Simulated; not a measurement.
# Interface layers in Zr/WSe2/Zr, part 5 of 6

Aim: how does a layer inserted at one face change the conductance of Zr/WSe2/Zr? Both electrodes are Zr hcp(0001); the barrier is WSe2 3R layers (two layers in the relaxed core). In the first transport cell, after relaxation, the nearest pair of electrode and barrier is Zr–Se at 2.79 Å, along the normal, at the lower face and Zr–Se at 2.79 Å, along the normal, at the upper one. Added layers are forced onto the same net, whatever their own spacing. All share a net of side 3.3 Å, which strains the lower electrode by +2.2 % and the barrier by +0.0 %, against typed lattice constants near PBE's. The first steps treat the bulk electrodes alone.

PBE+D3(BJ) DFT, plane waves, PAW files (the session's first sound run).

So far, transmission at the Fermi level (a spin, zone mean): step 4 (transmission over a wide range of energy, inserted clean, atomic planes in the …) 0.00836; step 5 (conductance, inserted clean, atomic planes in the barrier 6) 0.0109. Also channels of the lower lead: step 4 0.694; step 5 0.631.

**7. T(E) of the junction, inserted 1 monolayer of Cu at the left face, gap between the electrodes 16.97 Å**

This step: PBE DFT, plane waves, PAW files; ballistic transmission by layer matching between semi-infinite leads.

System of this step: Zr/1 monolayer of Cu/WSe2/Zr. The cell holds 29 atoms: 22 Zr, 1 Cu, 4 Se and 2 W. Cell: a = 3.300 Å, b = 3.300 Å, c = 80.670 Å, α = 90.0°, β = 90.0°, γ = 120.0°. Regions: left electrode, 11 atoms (11 Zr); barrier, 7 atoms (1 Cu, 4 Se and 2 W); right electrode, 11 atoms (11 Zr). Vacuum lies along c.

A wide window again for the changed junction, to set beside the clean one.

The input, input.yaml:

```yaml
crystal:
  lattice:
    - [3.3, 0.0, 0.0]
    - [-1.65, 2.8578838325, 0.0]
    - [0.0, 0.0, 80.6702287919]
  atoms:
    - { symbol: Zr, position: [0.0, 0.0, 0.0867730277] }
    - { symbol: Zr, position: [0.33333333, 0.66666667, 0.1176219144] }
    - { symbol: Zr, position: [0.0, 0.0, 0.148470801] }
    - { symbol: Zr, position: [0.33333333, 0.66666667, 0.1793196877] }
    - { symbol: Zr, position: [0.0, 0.0, 0.2101685744] }
    - { symbol: Zr, position: [0.33333333, 0.66666667, 0.241017461] }
    - { symbol: Zr, position: [0.0, 0.0, 0.2718663477] }
    - { symbol: Zr, position: [0.33333333, 0.66666667, 0.3027152343] }
    - { symbol: Zr, position: [0.0, 0.0, 0.333564121] }
    - { symbol: Zr, position: [0.33333333, 0.66666667, 0.3644130077] }
    - { symbol: Zr, position: [0.0, 0.0, 0.3949346566] }
    - { symbol: Cu, position: [0.33333333, 0.66666667, 0.4197604664] }
    - { symbol: Se, position: [0.33333333, 0.66666667, 0.4500931974] }
    - { symbol: W, position: [0.0, 0.0, 0.4708851166] }
    - { symbol: Se, position: [0.33333333, 0.66666667, 0.4917148032] }
    - { symbol: Se, position: [0.0, 0.0, 0.528930208] }
    - { symbol: W, position: [0.66666667, 0.33333333, 0.5496388522] }
    - { symbol: Se, position: [0.0, 0.0, 0.5708060408] }
    - { symbol: Zr, position: [0.0, 0.0, 0.6053314797] }
    - { symbol: Zr, position: [0.33333333, 0.66666667, 0.6355869923] }
    - { symbol: Zr, position: [0.0, 0.0, 0.666435879] }
    - { symbol: Zr, position: [0.33333333, 0.66666667, 0.6972847657] }
    - { symbol: Zr, position: [0.0, 0.0, 0.7281336523] }
    - { symbol: Zr, position: [0.33333333, 0.66666667, 0.758982539] }
    - { symbol: Zr, position: [0.0, 0.0, 0.7898314256] }
    - { symbol: Zr, position: [0.33333333, 0.66666667, 0.8206803123] }
    - { symbol: Zr, position: [0.0, 0.0, 0.851529199] }
    - { symbol: Zr, position: [0.33333333, 0.66666667, 0.8823780856] }
    - { symbol: Zr, position: [0.0, 0.0, 0.9132269723] }
kpoints:
  mp_grid: { grid: [12, 12, 1] }
scf:
  occupations: { method: fermi_dirac, width: 0.1 }
  max_iter: 150
hamiltonian:
  xc: pbe
output:
  transmission:
    kmesh: [12, 12]
    e_range: [-2.5, 2.5]
    de: 0.1
    leads: [[4, 6], [23, 25]]
  dos: { projected: true, e_range: [-6, 5], de: 0.05 }
  write_potential: true
  write_density: true
  volumetric_format: npy
  elf: true
```

Command:

```
> dft run input.yaml --threads 4 --pin off --max-ram 12288MiB --backend cpu --events-out ev --progress --plain --runs-dir out
```

Numbers of over 12 decimals in the logs are rounded to 6 here.

The log of the run:

```text
[...]
Crystal: 29 atoms, lattice volume = 760.802 Å³
Basis set: ecut = 420 eV, 15125 PW (Γ)
Bands: 225, of which v1, the nominal top of the filled ones, is band 188 counted from 1 (187 counted from 0)
Symmetry: 6 space group operations
[...]
k-points: 19 of 144 (time reversal used)
[...]
SCF iter   1: F=—  HF=-141315.990466 eV  |F-HF|=—  |Δ(HF+E_count)|=         —  Δρ=6.26e-3  dr2=5.77e1  ethr=1.77e-3  ⟨swp⟩=8.0  Hψ=15437  notcnv=0
[...]
SCF iter  13: F=-141315.769091 eV  HF=-141315.769091 eV  |F-HF|=6.16e-8  |Δ(HF+E_count)|=   3.23e-9  Δρ=1.04e-6  dr2=6.65e-8  ethr=2.67e-11  ⟨swp⟩=10.2  Hψ=14465  notcnv=0
SCF 1 converged in 13 iterations: F = -141315.769091 eV  dr2 = 6.65e-8
[...]
transmission: 161 of 1577 steps passed
transmission: 319 of 1577 steps passed
[...]
transmission: 1577 of 1577 steps passed
[...]
SCF converged after 13 iterations
Free energy (F): -141315.769091 eV
[...]
Internal energy: -141314.886965 eV  (E = F + TS)
E sigma→0 (E₀):  -141315.328028 eV
Entropy (-TS):   -0.882126 eV (-30.418 meV/atom)
Fermi energy:    11.321188 eV
[...]
--- Band table (eV; the first three rows and the last of 19) ---
  k-point 0: bands = [... 184 lower, 11.9124, 11.9169, 11.9169, 11.9203, 11.9203, 11.9256, 12.0260, 12.0416, ... 33 higher]
  k-point 1: bands = [... 184 lower, 11.8456, 11.8693, 11.9265, 11.9273, 11.9298, 11.9300, 11.9859, 12.0180, ... 33 higher]
  k-point 2: bands = [... 184 lower, 11.3225, 11.3512, 11.5258, 11.5332, 11.5910, 11.8089, 11.8112, 11.8873, ... 33 higher]
  k-point 18: bands = [... 184 lower, 10.5263, 10.6607, 11.2738, 11.3030, 11.3045, 11.3301, 11.3309, 11.3333, ... 33 higher]
--- Transmission ---
  basis      : 85 plane waves across, 83 finite elements along
  points     : 19, standing for a mesh of 12 x 12
[...]
channels       : 6.944444e-1 a spin
[...]
slowest decay  : 0.0773 /Å at (0.2500, 0.1667)
[...]
channels       : 6.944444e-1 a spin
[...]
slowest decay  : 0.0773 /Å at (0.2500, 0.1667)
  junction   : crystal 0 to crystal 1, 19.99 to 59.29 Å
    transmission   : 1.184417e-3 a spin
[...]
```

Wall time 5.3 min (4 threads of Arm Neoverse V2, shared host); peak memory 5.6 GiB; 21 min of CPU time.

Numbers from this step:

| Property | Result |
| --- | --- |
| free energy | -141315.7691 eV |
| Fermi energy | 11.32 eV |
| transmission at the Fermi level (a spin, zone mean) | 0.001184 |
| channels of the lower lead | 0.6944 |
| channels of the upper lead | 0.6944 |
| potential step in the lower lead | 26.4 meV |
| potential step in the upper lead | 26.2 meV |

One spin. Transmission, zone mean against energy, zero at the Fermi level:

```
energy (eV)  transmission, zone mean
      -2.50                   0.0828
      -2.30                   0.0489
      -2.20                   0.0655
      -2.00                  0.00415
      -1.80                   0.0160
      -1.60                  0.00169
      -1.50                   5.7e-4
      -1.30                   5.8e-4
      -1.10                   3.8e-4
      -0.90                  0.00137
      -0.80                  0.00276
      -0.60                  0.00300
      -0.40                  0.00160
      -0.30                   9.4e-5
      -0.10                   4.8e-4
       0.00                  0.00118
       0.10                  0.00198
       0.30                   0.0927
       0.40                    0.103
       0.50                    0.121
       0.60                    0.113
       0.80                   0.0903
       0.90                    0.111
       1.10                   0.0625
       1.20                    0.145
       1.30                    0.136
       1.50                    0.118
       1.60                   0.0948
       1.80                   0.0721
       2.00                   0.0477
       2.20                    0.169
       2.30                    0.102
       2.40                    0.150
       2.50                   0.0884
```

One spin. The open channels, zone mean by energy, zero at the Fermi level:

```
energy (eV)  lower lead  upper lead
      -2.50           1           1
      -2.30       0.792       0.792
      -2.00       0.660       0.660
      -1.80       0.660       0.660
      -1.50       0.562       0.562
      -1.30       0.910       0.910
      -1.10        1.19        1.19
      -0.80        1.60        1.69
      -0.60        1.65        1.65
      -0.40       0.688       0.688
      -0.10       0.542       0.542
       0.00       0.694       0.694
       0.10       0.861       0.861
       0.40        1.16        1.16
       0.60        1.40        1.40
       0.80        1.38        1.38
       1.10        1.32        1.32
       1.30        1.40        1.40
       1.50        1.02        1.02
       1.80        1.20        1.20
       2.00        1.10        1.10
       2.30        1.09        1.09
       2.50        1.09        1.09
```

Transmission over k1 and k2. At 0.0000 eV from the Fermi level.

Values in units of 1e-3, 12 rows by 12 columns:
```
0.0 0.0 0.0 0.0 0.0 0.0 0.0 0.0 0.5 9.7 9.7 0.5
0.3 0.0 0.0 0.0 0.0 0.0 0.0 0.0 0.3 9.7 7.1 9.7
1.0 0.0 0.0 0.0 0.0 0.0 0.0 0.0 0.0 1.0 9.7 9.7
0.3 0.0 0.0 0.0 1.2 3.4 1.2 0.0 0.0 0.0 0.3 0.5
0.0 0.0 0.0 0.0 3.4 0.0 0.0 3.4 0.0 0.0 0.0 0.0
0.0 0.0 0.0 0.0 1.2 0.0 0.0 0.0 1.2 0.0 0.0 0.0
0.0 0.0 0.0 0.0 0.0 3.4 0.0 0.0 3.4 0.0 0.0 0.0
0.3 0.5 0.3 0.0 0.0 0.0 1.2 3.4 1.2 0.0 0.0 0.0
1.0 9.7 9.7 1.0 0.0 0.0 0.0 0.0 0.0 0.0 0.0 0.0
0.3 9.7 7.1 9.7 0.3 0.0 0.0 0.0 0.0 0.0 0.0 0.0
0.0 0.5 9.7 9.7 0.5 0.0 0.0 0.0 0.0 0.0 0.0 0.0
0.0 0.0 0.3 1.0 0.3 0.0 0.0 0.0 0.3 1.0 0.3 0.0
```
Columns: k1 (b1) from -0.5 to 0.417; rows upwards: k2 (b2) from -0.5 to 0.417.

Open channels of the lower lead over k1 and k2. At 0.0000 eV from the Fermi level.

Ten even steps from '_' (0.00) to '@' (2.00):
```
________________@@@@@@@@
@@______________@@@@@@@@
@@________________@@@@@@
@@______++++++______@@@@
________++@@@@++________
________++@@__@@++______
__________++@@@@++______
@@@@@@______++++++______
@@@@@@@@________________
@@@@@@@@@@______________
__@@@@@@@@______________
____@@@@@@______@@@@@@__
```
Columns: k1 (b1) from -0.5 to 0.417; rows upwards: k2 (b2) from -0.5 to 0.417.

Projected DOS an atom over height of the atomic layer and energy from the Fermi level. Layers: Zr Zr Zr Zr Zr Zr Zr Zr Zr Zr Zr Cu Se W Se Se W Se Zr Zr Zr Zr Zr Zr Zr Zr Zr Zr Zr; projections on atoms miss part of the total, and the computed bands can run out at the top of the range; a column is the mean of 2 neighbouring layers, the last of those left over.

Ten even steps from '0' (0.00 states/eV) to '9' (5.10 states/eV), each cell a mean:
```
333332100333334
322221000222224
211110000211114
211221000222112
333331000333333
322221000222223
212221000111111
111211001122211
222221112322232
222223111222222
121129110111121
121119112111210
000006111000000
000003111000000
000000111000000
000000111000000
000000121000000
000000111000000
000000010000000
000000000000000
000000012000000
000000211000000
```
Columns: height of the atomic layer (Å) from 8.24 to 73.7 (not evenly spaced); rows upwards: energy from the Fermi level (eV) from -6 to 0.6.

ELF in the ca plane at fractional y = 1.000, with atoms of Zr and W and Se within 0.2 Å of it. It is the smooth field of the valence electrons, not physical close to the nuclei.

Ten even steps from '0' (0.03) to '9' (0.86), each cell a mean:
```
21000599635752247635994287487247776525966852
44210289988852247888983158873134333322688622
77641047787632225787642113321221111221233212
78873002344212212343211222223321332133222233
78873000122113311221101222234411342134322343
77752024566422223665431111222321221122122123
65420168888742237888862136752232212221466412
32100499857752247767993278885246555423888842
21000699513752247413894386177248887635833862
```
Columns run along c (16.0 Å, from fractional 0.49 to 0.69 of the cell), rows up along a (3.3 Å). Atoms in or near the plane, at fractional coordinates: Se at (0.53, 0.00), Se at (0.57, 0.00), Zr at (0.61, 0.00), Zr at (0.67, 0.00).

Valence density in the ca plane at fractional y = 1.000, with atoms of Zr and W and Se within 0.2 Å of it. It is the smooth field of the valence electrons, not physical close to the nuclei.

Ten steps, logarithmic in the rise over the least value, from '0' (0 e/Å³) to '9' (35 e/Å³), each cell a mean:
```
00000245542000000000013555421000001368731101
00000124431000000000112344311000000134321111
11100011210000000001111122111110000011111111
11100000000011100011111111111110000000111121
12110000000011100011111100111110000000011221
11100001100001000001111111111110000011111111
00000023321000000000111233211100000123211111
00000135542000000000012455421000001257521101
00000245553100000000013555521000001379841101
```
Columns run along c (16.0 Å, from fractional 0.36 to 0.56 of the cell), rows up along a (3.3 Å). Atoms in or near the plane, at fractional coordinates: Zr at (0.39, 0.00), W at (0.47, 0.00), Se at (0.53, 0.00).

Electrostatic potential energy in the ca plane at fractional y = 1.000, with atoms of Zr and W and Se within 0.2 Å of it. With pseudopotentials it is smooth inside the atoms' cores, unlike the true potential.

Values in eV, 5 rows by 16 columns, each cell a mean:
```
 12  10 -30 -27  11  14  14  10 -28 -31   9  14   8  -4  -1   9
  4   9   3   4  11  12  12   7   3   2   7  12  13   5   6   3
 -2   9  11  11   9  10  10   2   9  10   2  10  14  12   6  -3
  7  10  -5  -3  11  13  12   9  -5  -7   8  12  12  -1   4   6
 13  10 -36 -33  10  14  14  10 -34 -37   9  14   6  -1  -2  10
```
Columns run along c (16.0 Å, from fractional 0.36 to 0.56 of the cell; values clipped at the 3rd and 97th percentile), rows up along a (3.3 Å). Atoms in or near the plane, at fractional coordinates: Zr at (0.39, 0.00), W at (0.47, 0.00), Se at (0.53, 0.00).

At the Fermi level the transmission is 0.0012, as a zone mean for one spin on this coarse mesh. In the worse lead the potential repeats within 26 meV, which the program flags as too much for a lead, so G carries that doubt.

**8. Conductance, inserted 1 monolayer of Cu at the left face, gap between the electrodes 16.97 Å**

The conductance of the changed junction, on the mesh and energies of the first conductance run.

input.yaml, as its differences from that of step 7:

```diff
@@ -44,10 +44,5 @@
   transmission:
-    kmesh: [12, 12]
-    e_range: [-2.5, 2.5]
-    de: 0.1
+    kmesh: [30, 30]
+    e_range: [-0.26, 0.27]
+    de: 0.0375
     leads: [[4, 6], [23, 25]]
-  dos: { projected: true, e_range: [-6, 5], de: 0.05 }
-  write_potential: true
-  write_density: true
-  volumetric_format: npy
-  elf: true
```

The log of the run:

```text
[...]
Crystal: 29 atoms, lattice volume = 760.802 Å³
Basis set: ecut = 420 eV, 15125 PW (Γ)
Bands: 225, of which v1, the nominal top of the filled ones, is band 188 counted from 1 (187 counted from 0)
Symmetry: 6 space group operations
[...]
k-points: 19 of 144 (time reversal used)
[...]
SCF iter   1: F=—  HF=-141315.990466 eV  |F-HF|=—  |Δ(HF+E_count)|=         —  Δρ=6.26e-3  dr2=5.77e1  ethr=1.77e-3  ⟨swp⟩=8.0  Hψ=15437  notcnv=0
[...]
SCF iter  13: F=-141315.769091 eV  HF=-141315.769091 eV  |F-HF|=6.16e-8  |Δ(HF+E_count)|=   3.23e-9  Δρ=1.04e-6  dr2=6.65e-8  ethr=2.67e-11  ⟨swp⟩=10.2  Hψ=14465  notcnv=0
SCF 1 converged in 13 iterations: F = -141315.769091 eV  dr2 = 6.65e-8
[...]
transmission: 727 of 7189 steps passed
transmission: 1438 of 7189 steps passed
[...]
transmission: 7189 of 7189 steps passed
SCF converged after 13 iterations
Free energy (F): -141315.769091 eV
[...]
Internal energy: -141314.886965 eV  (E = F + TS)
E sigma→0 (E₀):  -141315.328028 eV
Entropy (-TS):   -0.882126 eV (-30.418 meV/atom)
Fermi energy:    11.321188 eV
[...]
--- Band table (eV; the first three rows and the last of 19) ---
  k-point 0: bands = [... 184 lower, 11.9124, 11.9169, 11.9169, 11.9203, 11.9203, 11.9256, 12.0260, 12.0416, ... 33 higher]
  k-point 1: bands = [... 184 lower, 11.8456, 11.8693, 11.9265, 11.9273, 11.9298, 11.9300, 11.9859, 12.0180, ... 33 higher]
  k-point 2: bands = [... 184 lower, 11.3225, 11.3512, 11.5258, 11.5332, 11.5910, 11.8089, 11.8112, 11.8873, ... 33 higher]
  k-point 18: bands = [... 184 lower, 10.5263, 10.6607, 11.2738, 11.3030, 11.3045, 11.3301, 11.3309, 11.3333, ... 33 higher]
--- Transmission ---
  basis      : 85 plane waves across, 79 finite elements along
  points     : 91, standing for a mesh of 30 x 30
[...]
filled         : 50.2 meV under the level at which it is neutral
    channels       : 6.044444e-1 a spin
[...]
slowest decay  : 0.0118 /Å at (0.2333, 0.2000)
[...]
filled         : 50.0 meV under the level at which it is neutral
    channels       : 6.044444e-1 a spin
[...]
slowest decay  : 0.0110 /Å at (0.2333, 0.2000)
  junction   : crystal 0 to crystal 1, 19.99 to 59.29 Å
    transmission   : 1.491618e-3 a spin
[...]
```

It took 7.4 min on 4 threads; peak memory 4.7 GiB; 27 min of CPU time.

Numbers from this step:

| Property | Result |
| --- | --- |
| transmission at the Fermi level (a spin, zone mean) | 0.001492 |
| channels of the lower lead | 0.6044 |
| channels of the upper lead | 0.6044 |
| ballistic conductance of the lower lead | 5.21e14 S/m² |
| ballistic conductance of the upper lead | 5.21e14 S/m² |

One spin. Table of transmission, zone mean by energy, zero at the Fermi level:

```
energy (eV)  transmission, zone mean
     -0.260                   3.2e-4
     -0.223                   3.9e-4
     -0.185                   5.8e-4
     -0.147                   6.4e-4
     -0.110                   6.7e-4
     -0.072                   8.9e-4
     -0.035                  0.00159
      0.003                  0.00149
      0.040                  0.00161
      0.077                  0.00204
      0.115                  0.00451
      0.152                   0.0181
      0.190                   0.0463
      0.228                   0.0608
      0.265                   0.0640
```

One spin. The open channels, zone mean, lower lead = upper lead by energy, zero at the Fermi level:

```
energy (eV)  open channels, zone mean, lower lead = upper lead
     -0.260                                               0.28
     -0.223                                              0.327
     -0.185                                              0.413
     -0.147                                              0.467
     -0.110                                              0.493
     -0.072                                              0.607
     -0.035                                                0.6
      0.003                                              0.604
      0.040                                              0.678
      0.077                                              0.731
      0.115                                              0.804
      0.152                                              0.844
      0.190                                               1.06
      0.228                                               1.12
      0.265                                               1.12
```

Transmission over k1 and k2. At 0.0025 eV from the Fermi level; zeros and values more than six decades under the largest are shown at that floor.

log10 of the mean of each cell; the least values stand at a floor. Values, 12 rows by 16 columns:
```
-7.1 -7.1 -7.1 -4.6 -3.9 -4.5 -7.1 -7.1 -7.1 -7.1 -3.6 -2.6 -1.9 -1.9 -3.2 -4.3
-4.2 -7.1 -7.1 -7.1 -7.1 -7.1 -7.1 -7.1 -7.1 -7.1 -3.6 -2.7 -2.1 -2.0 -2.5 -2.6
-3.3 -4.9 -7.1 -7.1 -7.1 -7.1 -7.1 -7.1 -7.1 -7.1 -7.1 -3.1 -1.8 -1.8 -1.7 -1.9
-3.5 -4.9 -7.1 -7.1 -7.1 -3.2 -2.7 -2.7 -3.5 -7.1 -7.1 -4.7 -3.4 -2.7 -3.0 -2.6
-7.1 -7.1 -7.1 -7.1 -4.7 -2.6 -3.5 -4.0 -2.9 -2.9 -3.9 -7.1 -7.1 -7.1 -7.1 -7.1
-7.1 -7.1 -7.1 -7.1 -5.6 -2.7 -3.7 -6.9 -5.9 -3.4 -2.8 -3.9 -7.1 -7.1 -7.1 -7.1
-7.1 -7.1 -7.1 -7.1 -7.1 -3.6 -2.7 -3.3 -5.2 -5.1 -2.8 -3.0 -7.1 -7.1 -7.1 -7.1
-3.6 -3.6 -3.5 -4.6 -7.1 -7.1 -4.1 -2.8 -2.8 -2.8 -2.6 -3.1 -7.1 -7.1 -7.1 -7.1
-2.6 -2.2 -2.5 -2.3 -3.2 -4.8 -7.1 -7.1 -7.1 -4.4 -4.6 -7.1 -7.1 -7.1 -7.1 -3.8
-2.7 -1.6 -2.0 -1.6 -2.1 -3.3 -7.1 -7.1 -7.1 -7.1 -7.1 -7.1 -7.1 -7.1 -7.1 -4.6
-3.7 -3.2 -2.6 -1.6 -2.4 -3.1 -7.1 -7.1 -7.1 -7.1 -7.1 -7.1 -7.1 -7.1 -7.1 -7.1
-7.1 -4.3 -2.9 -2.2 -2.3 -3.1 -7.1 -7.1 -7.1 -7.1 -4.4 -3.5 -3.4 -3.9 -7.1 -7.1
```
Columns: k1 (b1) from -0.5 to 0.467; rows upwards: k2 (b2) from -0.5 to 0.467.

The program gives no conductance here: it finds the energies too few or too far apart for a thermal average of this T(E). In the worse lead the potential repeats within 26 meV, which the program flags as too much for a lead, so G carries that doubt.

[end of part 5 of 6]

[Logs are printed without paths, hosts, clocks, repeated set-up lines and the standing remarks that a program may print on its own settings, such as how far it seeks lower states.]

[Hosts, paths, dates, database ids (printed as entryN), source tags and the programs' standing remarks are cut or masked in the printed files.]
